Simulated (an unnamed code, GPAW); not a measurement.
# A Li chain with an Au atom bridging one bond: relaxation, then transmission at several levels, part 4 of 4

How well does a Li chain with an Au atom bridging one bond conduct once its atoms have relaxed, and how much do cheaper levels lose?

GPAW 26.7.0 and the unnamed code; unnamed-code plane waves; relaxation of the junction with the lead ends held; PAW set soft_1 (the session's first sound run).

So far, transmission at the Fermi level (one spin): step 3 (plane waves, PBE) 0.0541; step 5 (single-zeta polarised basis, PBE, GPAW) 0.0813; step 6 (GPAW, sz: basis = "sz(dzp)", PBE, GPAW) 0.264; step 7 (revPBE in the dzp basis: xc = "revPBE") 0.0461; step 8 (without the relaxation: geometry = "as built", PBE, GPAW) 0.0849. Also open channels of the lead at the Fermi level (one spin): 1 in steps 3, 4, 5 and 7.

## 11. Potential alignment off

Without the shift, lead and junction are matched by their Fermi levels alone.

This step: GPAW LCAO, PAW setups; Landauer transmission from Green's functions with principal layers (ASE), zero bias (GPAW 26.7.0).

Input file run.py:

```python
import json
import numpy as np
from ase import Atoms
from ase.transport.calculators import TransportCalculator
from gpaw import GPAW, FermiDirac
from gpaw.lcao.tools import get_lcao_hamiltonian
from scipy.linalg import eigh

# The junction with lead layers at both ends, along the third cell vector
device = Atoms(
    ['Li', 'Li', 'Li', 'Li', 'Li', 'Li', 'Au', 'Li', 'Li', 'Li', 'Li', 'Li', 'Li'],
    positions=[
        [4.50000, 4.50000, 1.47500],
        [4.50000, 4.50000, 4.42500],
        [4.50000, 4.50000, 7.37500],
        [4.50000, 4.50000, 10.32500],
        [3.83077, 2.93947, 12.93594],
        [4.48859, 4.18523, 15.82895],
        [5.43408, 4.69457, 18.06840],
        [4.34233, 4.46602, 20.29822],
        [2.56293, 4.66342, 22.90628],
        [4.50000, 4.50000, 25.27500],
        [4.50000, 4.50000, 28.22500],
        [4.50000, 4.50000, 31.17500],
        [4.50000, 4.50000, 34.12500]],
    cell=[[9.0, 0.0, 0.0], [0.0, 9.0, 0.0], [0.0, 0.0, 35.6]],
    pbc=True)

# One principal layer of the lead: the first 3 atoms of the device
lead = Atoms(
    ['Li', 'Li', 'Li'],
    positions=[
        [4.50000, 4.50000, 1.47500],
        [4.50000, 4.50000, 4.42500],
        [4.50000, 4.50000, 7.37500]],
    cell=[[9.0, 0.0, 0.0], [0.0, 9.0, 0.0], [0.0, 0.0, 8.85]],
    pbc=True)

settings = dict(mode='lcao', basis='dzp', xc='PBE', h=0.2,
                occupations=FermiDirac(0.1), maxiter=250,
                mixer=dict(beta=0.1, nmaxold=8, weight=100.0),
                convergence=dict(density=0.0001))
energies = np.arange(-2, 2 + 1e-9, 0.025)
eta = 0.0001
n1, n2 = 1, 1
# k and -k transmit alike, so half of the mesh across the current serves
mesh = [(i, j) for i in range(n1) for j in range(n2) if (i, j) <= (-i % n1, -j % n2)]
weights = np.array([1 if (i, j) == (-i % n1, -j % n2) else 2 for i, j in mesh]) / (n1 * n2)

# [... helper functions left out ...]
fermi_lead = ground_state(lead, (1, 1, 13), 'lead.txt')
fermi_device = ground_state(device, (1, 1, 2), 'device.txt')
# [... loop over the mesh left out, but for ...]
        # Lead and device are aligned by their Fermi levels alone
        shift = 0.0
# [...]
kT = 8.617333e-5 * 300
bias = [0.1, 0.2, 0.5, 1.0, 1.5, 2.0]
# [... integrals and printing left out ...]
```

Started as:

```sh
$ OMP_NUM_THREADS=1 OPENBLAS_NUM_THREADS=1 python run.py
```

What it wrote:

```text
basis functions: device 75, principal layer 15
Fermi level: lead -2.7382 eV, device -2.5458 eV; lead shifted by 0.0000 eV
largest coupling past the next layer 1.28e-08 eV, largest misfit of the first layer 0.033 eV
  E-E_F (eV)   T (one spin)  channels
    -2.000    3.2144e-21    0.0000
    -1.975    3.4816e-21    0.0000
    -1.950    3.7634e-21    0.0000
    -1.925    4.0590e-21    0.0000
    -1.900    4.3674e-21    0.0000
    -1.875    4.6874e-21    0.0000
    -1.850    5.0175e-21    0.0000
    -1.825    5.3556e-21    0.0000
    -1.800    5.6991e-21    0.0000
    -1.775    6.0448e-21    0.0000
    -1.750    6.3883e-21    0.0000
    -1.725    6.7245e-21    0.0000
    -1.700    7.0467e-21    0.0000
    -1.675    7.3469e-21    0.0000
    -1.650    7.6153e-21    0.0000
    -1.625    7.8402e-21    0.0000
[...]
1.825    6.3799e-01    1.0000
     1.850    5.5974e-01    1.0000
     1.875    4.8389e-01    1.0000
     1.900    4.1362e-01    1.0000
     1.925    3.5074e-01    1.0000
     1.950    2.9590e-01    1.0000
     1.975    2.4892e-01    1.0000
     2.000    2.0912e-01    1.0000
conductance at 300 K: 0.055831 G0 a cell; thermopower 0.2368 uV/K
current from the zero-bias T(E) at 0.1 V: 0.43219 uA
current from the zero-bias T(E) at 0.2 V: 0.86206 uA
current from the zero-bias T(E) at 0.5 V: 2.1151 uA
current from the zero-bias T(E) at 1.0 V: 4.0174 uA
current from the zero-bias T(E) at 1.5 V: 5.9817 uA
current from the zero-bias T(E) at 2.0 V: 9.092 uA
```

Numbers from this step:

| Property | Result |
| --- | --- |
| conductance | 0.05583 G₀ |
| largest misfit of the first principal layer | 0.03253 eV |
| shift that aligns the lead | 0 eV |
| transmission at the Fermi level (one spin) | 0.05597 |

One spin. The transmission, zone mean by energy, zero at the Fermi level:

energy (eV), transmission, zone mean and a bar:
```
   -2.000      0.000 
   -1.800      0.000 
   -1.600      0.000 
   -1.400      0.000 
   -1.200      0.000 
   -1.000      0.000 
   -0.800      0.000 
   -0.600      0.024 #
   -0.400      0.039 #
   -0.200      0.053 ##
    0.000      0.056 ##
    0.200      0.055 ##
    0.400      0.058 ##
    0.600      0.073 ##
    0.800      0.116 ####
    1.000      0.242 ########
    1.200      0.600 ###################
    1.400      0.948 ##############################
    1.475      0.961 ##############################
    1.600      0.960 ##############################
    1.800      0.714 ######################
    2.000      0.209 #######
```

Crossings of the lead's bands, unfolded to its shortest repeat. The open channels, zone mean by energy, zero at the Fermi level:

| energy (eV) | open channels, zone mean |
| --- | --- |
| -0.800 | 0 |
| -0.700 | 1 |
| -0.600 | 1 |
| -0.500 | 1 |
| -0.400 | 1 |
| -0.300 | 1 |
| -0.200 | 1 |
| -0.100 | 1 |
| 0.000 | 1 |
| 0.100 | 1 |
| 0.200 | 1 |
| 0.300 | 1 |
| 0.400 | 1 |
| 0.500 | 1 |
| 0.600 | 1 |
| 0.700 | 1 |
| 0.800 | 1 |
| 0.900 | 1 |
| 1.000 | 1 |
| 1.100 | 1 |
| 1.200 | 1 |
| 1.300 | 1 |
| 1.400 | 1 |
| 1.500 | 1 |
| 1.600 | 1 |
| 1.700 | 1 |
| 1.800 | 1 |
| 1.900 | 1 |
| 2.000 | 1 |

Not self-consistent under bias; the bias window is split evenly. Table of current through one cell, from the zero-bias transmission by bias:

| bias (V) | current through one cell, from the zero-bias transmission (μA) |
| --- | --- |
| 0.100 | 0.432 |
| 0.200 | 0.862 |
| 0.500 | 2.12 |
| 1.000 | 4.02 |
| 1.500 | 5.98 |
| 2.000 | 9.09 |

The transmission of the three most open eigenchannels by energy, zero at the Fermi level:

| energy (eV) | channel 1 | channel 2 = channel 3 |
| --- | --- | --- |
| -0.800 | 2.6e-8 | 0 |
| -0.700 | 0.0204 | 0 |
| -0.600 | 0.0244 | 0 |
| -0.500 | 0.0306 | 0 |
| -0.400 | 0.0388 | 0 |
| -0.300 | 0.0466 | 0 |
| -0.200 | 0.0526 | 0 |
| -0.100 | 0.0555 | 0 |
| 0.000 | 0.0560 | 0 |
| 0.100 | 0.0552 | 0 |
| 0.200 | 0.0546 | 0 |
| 0.300 | 0.0551 | 0 |
| 0.400 | 0.0575 | 0 |
| 0.500 | 0.0629 | 0 |
| 0.600 | 0.0728 | 0 |
| 0.700 | 0.0886 | 0 |
| 0.800 | 0.116 | 0 |
| 0.900 | 0.162 | 0 |
| 1.000 | 0.242 | 0 |
| 1.100 | 0.383 | 0 |
| 1.200 | 0.600 | 0 |
| 1.300 | 0.833 | 0 |
| 1.400 | 0.948 | 0 |
| 1.500 | 0.960 | 0 |
| 1.600 | 0.960 | 0 |
| 1.700 | 0.922 | 0 |
| 1.800 | 0.714 | 0 |
| 1.900 | 0.414 | 0 |
| 2.000 | 0.209 | 0 |

The conductance equals that of the dzp run to 0.2 %.

## 12. Results

| Quantity | Value |
| --- | --- |
| conductance | 0.0559 G₀ |
| transmission at the Fermi level, mean of the spins | 0.0560 |
| thermopower | about 0 (under 1.5 μV/K) |
| open channels of the lead there | 1 |

**Reading.** In the dzp basis the junction conducts 0.0559 G₀ at 300 K, with T = 0.0560 a spin at the Fermi level; no smaller basis tried comes within 10 % of that conductance. Relaxation moved atoms by up to 2.0 Å and took the conductance from 0.0844 to 0.0559 G₀, as a ratio a smaller change than the step from dzp to the minimal basis. Plane waves (PBE) give T = 0.0541 there. The scatterer reflects about 94 % of the incoming channels at the Fermi level. At the Fermi level one eigenchannel carries the current (0.056). Measured against the first run (pw-pbe), the nearest curve is that of asbuilt (r.m.s. 0.22) and the farthest that of sz (0.29). Wall time: 53 s (pw-pbe), on a shared host; the plane-wave run used 4 threads. Moves of this size go well beyond a change of bond lengths: the free chain atoms or the scatterer took up a new arrangement, and the name in the title describes the start. The leads kept an estimated spacing and the cell its length, so the junction may be under some tension or compression. The run had no spin polarisation, so a magnetic state, which chains and small molecules with open shells often have, wasn't tested. Spin-orbit coupling is left out, which matters for the heavy atoms here. An evenly spaced straight chain is an idealisation: free chains tend to dimerise, zigzag or, where a band edge lies near the Fermi level, turn magnetic. The currents use the zero-bias T(E) throughout, which holds only while the bias is small against the distance to the nearest feature.

[Logs are printed without paths, hosts, clocks, repeated set-up lines and the standing remarks that a program may print on its own settings, such as how far it seeks lower states.]

[Hosts, paths, dates, database ids (printed as entryN), source tags and the programs' standing remarks are cut or masked in the printed files.]
